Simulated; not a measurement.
# How settings change the result for random rock-salt alloy of CaS and PbS (64 atoms), part 2 of 3

One fixed geometry of random rock-salt alloy of CaS and PbS (64 atoms) is solved on a ladder of settings. A setting counts as converged where the r.m.s. difference of forces stays under 1 % of the r.m.s. force.

Kohn-Sham DFT, PBE, PAW (set soft_2), plane waves.

The cell: 28 Ca, 32 S and 4 Pb. The host structure and its lattice constant were typed by rule, without a check against the phase diagram. Only the Γ point is sampled in the main run, in a cell whose shortest periodic width is 11 Å. The levels lack spin–orbit coupling.

So far. Step 3 (Norm-conserving potentials (925 eV)): Forces differ from the reference by 0.91 meV/Å r.m.s., 0.39 % of their size; the pressure by -0.048 GPa. It took 7.3 min and 13 cycles; the reference's time can't be set against it, since the two runs asked for unlike analyses. Step 4 (Cutoff 350 eV): Forces differ from the reference by 0.092 meV/Å r.m.s., 0.040 % of their size, well within a tolerance of 1 %; the energy by +1.0 meV/atom.

### 5. Support functions low

With localised support functions most steps grow linearly with size, though the diagonalisation grows faster unless the density matrix is cut; this run measures error and cost at this size.

This step: Kohn-Sham DFT, PBE, PAW (set soft_2), localised support functions (low).

Contents of input.yaml:

```yaml
crystal:
  lattice:
    - [11.4416, 0.0, 0.0]
    - [0.0, 11.4416, 0.0]
    - [0.0, 0.0, 11.4416]
  atoms:
    [... the 64 atom lines of step 2 ...]
kpoints:
  mp_grid: { grid: [1, 1, 1] }
hamiltonian:
  xc: pbe
scf:
  occupations: { method: fermi_dirac, width: 0.025 }
  eigensolver: { kind: { support_functions: { accuracy: low } } }
  max_iter: 150
output:
  forces: true
  stress: true
  populations: true
  dos:
    method: { smearing: { sigma: 0.15 } }
    de: 0.1
    projected: { site_lists: { Ca: [Ca], Pb: [Pb], S: [S] } }
  eigenvalues: true
```

On the command line:

```
> dft run input.yaml --threads 4 --pin off --max-ram 8192MiB --backend cpu --events-out ev --progress --plain --runs-dir out
```

Numbers of over 12 decimals in the logs are rounded to 6 here.

Output:

```text
Warning: scf.eigensolver.kind.support_functions: disabling space-group detection — the functions' gradient is summed over unrotated k-points, so no spatial operation reduces the k-mesh or symmetrises the density; time reversal is kept, so that k and −k are solved as one point where they differ and the mesh holds both, and exact exchange and, on two spinor components, a DFT+U term hold to it where the run has them: [...]
settings of this run that can trade accuracy for cost: scf.eigensolver.kind.support_functions; scf.eigensolver.kind.support_functions.accuracy: low [...]
[...]
Crystal: 64 atoms, lattice volume = 1497.822 Å³
Basis set: ecut = 420 eV, 29279 PW (Γ), exchange–correlation on 160×160×160 points (8 copies of the dense FFT grid, shifted against one another)
Bands: 317, of which v1, the nominal top of the filled ones, is band 264 counted from 1 (263 counted from 0)
Symmetry: 1 space group operations
k-points: 1
[...]
SCF iter   1: F=—  HF=-127463.591684 eV  |F-HF|=—  |Δ(HF+E_count)|=         —  Δρ=3.91e-2  dr2=1.30e2  ethr=1.00e-1
[...]
SCF iter  10: F=—  HF=-127487.054347 eV  |F-HF|=—  |Δ(HF+E_count)|=   4.89e-3  Δρ=2.40e-5  dr2=1.37e-5  ethr=1.34e-8  κ⁻¹=4.5e-7(r=7)
SCF iter  11: F=-127487.062371 eV  HF=-127487.062374 eV  |F-HF|=2.93e-6  |Δ(HF+E_count)|=   8.03e-3  Δρ=1.67e-5  dr2=5.56e-6  ethr=2.60e-9
SCF 1 converged in 11 iterations: F = -127487.101385 eV  dr2 = 5.56e-6
[...]
output.dos: on the support functions the solved levels are converged up to 3.100 eV from the Fermi level, so that the curves end at 2.260 eV, below the run's highest bands: a larger scf.n_extra_bands or scf.max_iter (beside forces or a stress its default or more) can extend them
SCF converged after 11 iterations
Stability not checked: this state was not tested for a lower state beside it, because the mixer in use, unlike msr1, does not test its closes by its own steps (another_mixer; see scf.mixing.algorithm and scf.lower_state_search)
Free energy (F): -127487.101385 eV
[...]
Internal energy: -127487.101385 eV  (E = F + TS)
E sigma→0 (E₀):  -127487.101385 eV
Fermi energy:    7.879329 eV
[...]
Σ components = -127487.101385   (vs F -127487.101385, Δ=0.00e0)
--- Forces (eV/Å), atoms counted from 1 ---
  atom   1  Ca    -0.03341195    -0.25455122    -0.05590607
  atom   2  S      0.03166930    -0.13850948    -0.02065715
  atom   3  Ca     0.07527147    -0.14774470     0.14667747
  atom   4  S     -0.16102058     0.05304573    -0.41777021
[...]
atom  64  S     -0.01181022     0.19504613     0.05608755
  max |Σ_I F_I| component: 5.65e-3 eV/Å
--- Stress (GPa, compression-positive) ---
        1.470944       0.002409      -0.013481
        0.002409       2.166373       0.000553
       -0.013481       0.000554       1.426039
  P = ⅓ Tr σ = 1.6878 GPa (16.878 kbar)
--- Band table (eV) ---
[...]
--- Löwdin populations: 64 sites ---
  site symbol       q [e]
     0     Ca      8.4487
     1      S      7.3100
     2     Ca      8.4102
[...]
63      S      7.3112
  spilling = 0.014705 (of n_electrons = 528.000000)
[...]
```

Wall time 5 min (4 threads of Arm Neoverse N1, shared host); peak memory 2.5 GiB.

The program notes that the band table was not solved further than the SCF left it and it switched symmetry off.

Keys that differ from the reference: support_functions.accuracy = "low" and scf.max_iter = 150.

Forces differ from the reference by 0.65 meV/Å r.m.s., 0.28 % of their size, well within a tolerance of 1 %; the energy by -0.20 meV/atom. It took 5 min and 11 cycles; the reference's time can't be set against it, since the two runs asked for unlike analyses.

### 6. Functional revPBE

This functional strengthens the gradient correction of exchange, which tends to weaken binding against PBE.

This step: Kohn-Sham DFT, revPBE, PAW (set soft_2), plane waves.

input.yaml, the sections that differ from step 5:

```yaml
hamiltonian:
  xc: revpbe
scf:
  occupations: { method: fermi_dirac, width: 0.025 }
output:
  forces: true
  stress: true
  populations: true
  dos:
    method: { smearing: { sigma: 0.1 } }
    de: 0.1
    projected: { site_lists: { Ca: [Ca], Pb: [Pb], S: [S] } }
  eigenvalues: true
# crystal, kpoints: as in step 5
```

Output:

```text
[...]
Crystal: 64 atoms, lattice volume = 1497.822 Å³
Basis set: ecut = 420 eV, 29279 PW (Γ), exchange–correlation on 160×160×160 points (8 copies of the dense FFT grid, shifted against one another)
Bands: 328, of which v1, the nominal top of the filled ones, is band 264 counted from 1 (263 counted from 0)
Symmetry: 1 space group operations
[...]
k-points: 1
[...]
SCF iter   1: F=—  HF=-127695.301655 eV  |F-HF|=—  |Δ(HF+E_count)|=         —  Δρ=3.03e-3  dr2=1.87e-1  ethr=1.77e-3  ⟨swp⟩=14.0  Hψ=2097  notcnv=0  defer=8
[...]
SCF iter   7: F=—  HF=-127695.291359 eV  |F-HF|=—  |Δ(HF+E_count)|=   2.25e-6  Δρ=2.86e-6  dr2=1.30e-7  ethr=2.75e-10  ⟨swp⟩=3.0  Hψ=491  notcnv=0  defer=55
SCF iter   8: F=-127695.291359 eV  HF=-127695.291359 eV  |F-HF|=1.05e-9  |Δ(HF+E_count)|=   1.99e-7  Δρ=8.12e-7  dr2=1.48e-8  ethr=1.89e-11  ⟨swp⟩=21.0  Hψ=2100  notcnv=0
SCF 1 converged in 8 iterations: F = -127695.291359 eV  dr2 = 1.48e-8
[...]
SCF converged after 8 iterations
Free energy (F): -127695.291359 eV
[...]
Internal energy: -127695.291359 eV  (E = F + TS)
E sigma→0 (E₀):  -127695.291359 eV
Fermi energy:    8.015234 eV
[...]
Σ components = -127695.291359   (vs F -127695.291359, Δ=0.00e0)
--- Forces (eV/Å), atoms counted from 1 ---
  atom   1  Ca    -0.03467083    -0.25793922    -0.05805051
  atom   2  S      0.03355170    -0.14257633    -0.02144186
  atom   3  Ca     0.07847637    -0.14914881     0.15219003
  atom   4  S     -0.16476988     0.05377842    -0.41881710
[...]
atom  64  S     -0.01369666     0.20013195     0.05817577
  max |Σ_I F_I| component: 1.15e-4 eV/Å
--- Stress (GPa, compression-positive) ---
        3.092566       0.002247      -0.014748
        0.002247       3.784853       0.000818
       -0.014748       0.000818       3.046600
  P = ⅓ Tr σ = 3.3080 GPa (33.080 kbar)
--- Band table (eV) ---
[...]
--- Löwdin populations: 64 sites ---
  site symbol       q [e]
     0     Ca      8.4424
     1      S      7.3220
     2     Ca      8.4045
[...]
63      S      7.3231
  spilling = 0.014378 (of n_electrons = 528.000000)
```

Run time: 67 s. Hardware: 4 threads; peak memory 1.7 GiB; 2.3 min of CPU time.

Forces differ from the reference by 3.2 meV/Å r.m.s., 1.4 % of their size; the pressure by +1.6 GPa and the gap by +0.070 eV.

### 7. Accuracy high

The program's preset is set to high. The cutoff stays at 420 eV, so this doesn't test the plane-wave basis.

This step: Kohn-Sham DFT, PBE, PAW (set soft_2), plane waves.

input.yaml, as its differences from that of step 6:

```diff
@@ -10,3 +10,3 @@
 hamiltonian:
-  xc: revpbe
+  xc: pbe
 scf:
@@ -18,3 +18,3 @@
   dos:
-    method: { smearing: { sigma: 0.1 } }
+    method: { smearing: { sigma: 0.15 } }
     de: 0.1
@@ -22 +22,2 @@
   eigenvalues: true
+accuracy: high
```

Output:

```text
[...]
Crystal: 64 atoms, lattice volume = 1497.822 Å³
Basis set: ecut = 420 eV, 29279 PW (Γ), exchange–correlation on 180×180×180 points (8 copies of the dense FFT grid, shifted against one another)
Bands: 328, of which v1, the nominal top of the filled ones, is band 264 counted from 1 (263 counted from 0)
Symmetry: 1 space group operations
[...]
k-points: 1
[...]
SCF iter   1: F=—  HF=-127487.100496 eV  |F-HF|=—  |Δ(HF+E_count)|=         —  Δρ=2.28e-3  dr2=1.05e-1  ethr=1.77e-3  ⟨swp⟩=13.0  Hψ=1996  notcnv=0  defer=16
[...]
SCF iter   8: F=—  HF=-127487.088642 eV  |F-HF|=—  |Δ(HF+E_count)|=   3.33e-8  Δρ=4.44e-7  dr2=4.61e-9  ethr=9.65e-12  ⟨swp⟩=3.0  Hψ=425  notcnv=0
SCF iter   9: F=-127487.088642 eV  HF=-127487.088642 eV  |F-HF|=8.73e-11  |Δ(HF+E_count)|=   1.44e-9  Δρ=1.12e-7  dr2=2.54e-10  ethr=1.00e-12  ⟨swp⟩=6.0  Hψ=1026  notcnv=0
SCF 1 converged in 9 iterations: F = -127487.088642 eV  dr2 = 2.54e-10
[...]
SCF converged after 9 iterations
Free energy (F): -127487.088642 eV
[...]
Internal energy: -127487.088642 eV  (E = F + TS)
E sigma→0 (E₀):  -127487.088642 eV
Fermi energy:    7.878860 eV
[...]
Σ components = -127487.088642   (vs F -127487.088642, Δ=0.00e0)
--- Forces (eV/Å), atoms counted from 1 ---
  atom   1  Ca    -0.03335325    -0.25402396    -0.05584496
  atom   2  S      0.03153708    -0.13840502    -0.02091732
  atom   3  Ca     0.07504173    -0.14670296     0.14791699
  atom   4  S     -0.16086776     0.05282534    -0.41886374
[...]
atom  64  S     -0.01226435     0.19524075     0.05588978
  max |Σ_I F_I| component: 1.32e-5 eV/Å
--- Stress (GPa, compression-positive) ---
        1.464239       0.002160      -0.013815
        0.002160       2.160951       0.000718
       -0.013815       0.000718       1.419609
  P = ⅓ Tr σ = 1.6816 GPa (16.816 kbar)
--- Band table (eV) ---
[...]
--- Löwdin populations: 64 sites ---
  site symbol       q [e]
     0     Ca      8.4488
     1      S      7.3098
     2     Ca      8.4103
[...]
63      S      7.3110
  spilling = 0.014709 (of n_electrons = 528.000000)
```

Wall time 65 s (4 threads); peak memory 1.8 GiB.

Forces differ from the reference by 0.012 meV/Å r.m.s., 0.0054 % of their size, well within a tolerance of 1 %.

### 8. K-mesh 2×2×2

Large cells are often run on few k-points; this run checks whether the reference had enough.

input.yaml, as its differences from that of step 7:

```diff
@@ -8,3 +8,3 @@
 kpoints:
-  mp_grid: { grid: [1, 1, 1] }
+  mp_grid: { grid: [2, 2, 2] }
 hamiltonian:
@@ -22,2 +22 @@
   eigenvalues: true
-accuracy: high
```

Output:

```text
[...]
Crystal: 64 atoms, lattice volume = 1497.822 Å³
Basis set: ecut = 420 eV, 29279 PW (Γ), exchange–correlation on 160×160×160 points (8 copies of the dense FFT grid, shifted against one another)
Bands: 328, of which v1, the nominal top of the filled ones, is band 264 counted from 1 (263 counted from 0)
Symmetry: 1 space group operations
[...]
k-points: 8
[...]
SCF iter   1: F=—  HF=-127488.126076 eV  |F-HF|=—  |Δ(HF+E_count)|=         —  Δρ=6.72e-4  dr2=1.41e-2  ethr=1.77e-3  ⟨swp⟩=12.9  Hψ=15480  notcnv=0  defer=125
[...]
SCF iter   6: F=—  HF=-127488.142407 eV  |F-HF|=—  |Δ(HF+E_count)|=   1.91e-6  Δρ=3.11e-6  dr2=2.60e-7  ethr=4.39e-10  ⟨swp⟩=2.0  Hψ=3832  notcnv=0  defer=314
SCF iter   7: F=-127488.142407 eV  HF=-127488.142407 eV  |F-HF|=8.70e-9  |Δ(HF+E_count)|=   2.17e-8  Δρ=1.00e-6  dr2=1.86e-8  ethr=1.89e-11  ⟨swp⟩=20.8  Hψ=16616  notcnv=0
SCF 1 converged in 7 iterations: F = -127488.142407 eV  dr2 = 1.86e-8
[...]
SCF converged after 7 iterations
Free energy (F): -127488.142407 eV
[...]
Internal energy: -127488.142407 eV  (E = F + TS)
E sigma→0 (E₀):  -127488.142407 eV
Fermi energy:    7.894485 eV
[...]
Σ components = -127488.142407   (vs F -127488.142407, Δ=0.00e0)
--- Forces (eV/Å), atoms counted from 1 ---
  atom   1  Ca    -0.03178398    -0.24209517    -0.05956656
  atom   2  S      0.02216785    -0.12901430    -0.01469498
  atom   3  Ca     0.09523775    -0.14435275     0.12103470
  atom   4  S     -0.16449284     0.05431198    -0.35137298
[...]
atom  64  S     -0.02484660     0.20633050     0.05413431
  max |Σ_I F_I| component: 1.14e-4 eV/Å
--- Stress (GPa, compression-positive) ---
        1.393360       0.002133      -0.007671
        0.002133       1.320840       0.001308
       -0.007671       0.001308       1.306359
  P = ⅓ Tr σ = 1.3402 GPa (13.402 kbar)
--- Band table (eV; the first three rows and the last of 8) ---
[...]
--- Löwdin populations: 64 sites ---
  site symbol       q [e]
     0     Ca      8.4381
     1      S      7.2893
     2     Ca      8.4198
[...]
63      S      7.2890
  spilling = 0.015136 (of n_electrons = 528.000000)
```

Elapsed: 6.4 min, on 4 threads; peak memory 6.2 GiB.

The program notes that it cut back its work space to fit the memory limit.

Forces differ from the reference by 18 meV/Å r.m.s., 7.7 % of their size, far over a tolerance of 1 %; the energy by -16 meV/atom and the pressure by -0.34 GPa. It took 6.4 min and 7 cycles; the reference's time can't be set against it, since the two runs asked for unlike analyses. This is the tighter run, so the reference isn't converged in this setting (nor is this run shown to be).

### 9. A changed input

The input is spoilt on purpose; the run shows how that looks.

input.yaml, the sections that differ from step 8:

```yaml
kpoints:
  mp_grid: { grid: [1, 1, 1] }
scf:
  occupations: { method: fermi_dirac, width: 0.025 }
  max_iter: 75
output:
  forces: true
basis:
  ecutwfc: "80 eV"
# crystal, hamiltonian: as in step 8
```

Output:

```text
[...]
Crystal: 64 atoms, lattice volume = 1497.822 Å³
Basis set: ecut = 80 eV, 2469 PW (Γ), exchange–correlation on 72×72×72 points (8 copies of the dense FFT grid, shifted against one another)
Bands: 328, of which v1, the nominal top of the filled ones, is band 264 counted from 1 (263 counted from 0)
Symmetry: 1 space group operations
[...]
k-points: 1
[...]
SCF iter   1: F=—  HF=-124987.807876 eV  |F-HF|=—  |Δ(HF+E_count)|=         —  Δρ=3.75e-1  dr2=1.72e3  ethr=1.77e-3  ⟨swp⟩=8.0  Hψ=1526  notcnv=0  defer=40
[...]
SCF iter   7: F=—  HF=-124065.487942 eV  |F-HF|=—  |Δ(HF+E_count)|=   5.22e-3  Δρ=1.41e-4  dr2=9.39e-4  ethr=4.39e-6  ⟨swp⟩=5.0  Hψ=547  notcnv=0  defer=37
automatic band count: iteration 7 solves 306 bands in place of 328: the levels show a gap, and the empty bands left out lie too high to hold charge; the band table lists the bands solved (type scf.n_extra_bands for more)
SCF iter   8: F=—  HF=-124063.736363 eV  |F-HF|=—  |Δ(HF+E_count)|=    1.75e0  Δρ=2.45e-4  dr2=1.75e-3  ethr=1.78e-7  ⟨swp⟩=3.0  Hψ=661  notcnv=0  defer=37
[...]
SCF iter  11: F=-124063.735838 eV  HF=-124063.735839 eV  |F-HF|=5.37e-7  |Δ(HF+E_count)|=   1.09e-6  Δρ=4.98e-6  dr2=8.01e-7  ethr=1.89e-10  ⟨swp⟩=15.0  Hψ=1508  notcnv=0
SCF 1 converged in 11 iterations: F = -124063.735838 eV  dr2 = 8.01e-7
[...]
SCF converged after 11 iterations
Free energy (F): -124063.735838 eV
[...]
Internal energy: -124063.735838 eV  (E = F + TS)
E sigma→0 (E₀):  -124063.735838 eV
Fermi energy:    8.843877 eV
[...]
--- Forces (eV/Å), atoms counted from 1 ---
  atom   1  Ca    -0.07762747    -0.23614565    -0.14916743
  atom   2  S      0.04342968    -0.16187662    -0.00332386
  atom   3  Ca     0.10195304    -0.22044039     0.11251825
  atom   4  S     -0.25066632     0.02875263    -0.05860953
  atom   5  Ca     0.21028569    -0.12313598    -0.56803209
  atom   6  S     -0.08688543     0.04325154     0.04097098
  atom   7  Ca     0.09894344     0.23824307    -0.15777343
  atom   8  S     -0.24032511     0.18043826    -0.04997323
  atom   9  Pb    -0.50131050    -0.30608917     0.01104361
  atom  10  S      0.03024977    -0.03224652     0.11602262
  atom  11  Ca     0.14796159    -0.14736497    -0.00941348
  atom  12  S      0.16563187    -0.00699825     0.11528781
  atom  13  Ca     0.03181727    -0.22727599     0.40315110
  atom  14  S      0.04385660     0.03462707     0.05065951
[...]
atom  63  Ca     0.19299649    -0.12813807    -0.10712203
  atom  64  S     -0.06686163     0.19454057     0.09742552
  max |Σ_I F_I| component: 6.61e-2 eV/Å
```

It took 11 s on 4 threads; peak memory 0.43 GiB; 23 s of CPU time.

The SCF closed, but on a changed input, so its numbers are not taken as the system's.

The fault in the input: a cutoff far too low (basis.ecutwfc = "80 eV"). The fix is to take out basis.ecutwfc.

Against the plane-wave single point:

* r.m.s. difference of force components: 211.6 meV/Å
* longest difference of force vectors: 951.6 meV/Å
* force difference over r.m.s. force: 91.44 %

### 10. Cost against change

Differences are against the plane-wave reference (Kohn-Sham DFT, PBE, PAW (set soft_2), plane waves), whose r.m.s. force component is 0.231 eV/Å. Energies are set beside the reference only for runs with its functional, potentials and electron count. The program adds a Pulay correction for the finite basis to its stress, so pressure follows the cutoff otherwise than in a code without one. Times are for 4 threads of Arm Neoverse N1, shared host. The reference's time includes ELF and grids, which some other runs skip.

| run | Δ force, r.m.s. (meV/Å) | share of r.m.s. force (%) | Δ energy (meV/atom) | Δ pressure (GPa) | Δ gap (eV) | cycles | time | host memory (GiB) |
| --- | --- | --- | --- | --- | --- | --- | --- | --- |
| reference | - | - | - | - | - | 7 | 77 s | 1.7 |
| norm-conserving potentials (925 eV) | 0.91 | 0.393 | - | -0.0482 | 0.0042 | 13 | 7.3 min | 4.2 |
| cutoff 350 eV | 0.092 | 0.0397 | 1.01 | 8.0e-4 | 6.0e-4 | 7 | 50 s | 1.3 |
| support functions low | 0.645 | 0.279 | -0.199 | 0.0062 | 1.0e-4 | 11 | 5 min | 2.5 |
| functional revPBE | 3.17 | 1.37 | - | 1.63 | 0.0699 | 8 | 67 s | 1.7 |
| accuracy high | 0.012 | 0.0054 | 0 | 0 | 0 | 9 | 65 s | 1.8 |
| k-mesh 2×2×2 | 17.8 | 7.71 | -16.5 | -0.341 | -0.0041 | 7 | 6.4 min | 6.2 |

(Continued in part 3 of 3.)

[Logs are printed without paths, hosts, clocks, repeated set-up lines and the standing remarks that a program may print on its own settings, such as how far it seeks lower states.]

[Hosts, paths, dates, database ids (printed as entryN), source tags and the programs' standing remarks are cut or masked in the printed files.]
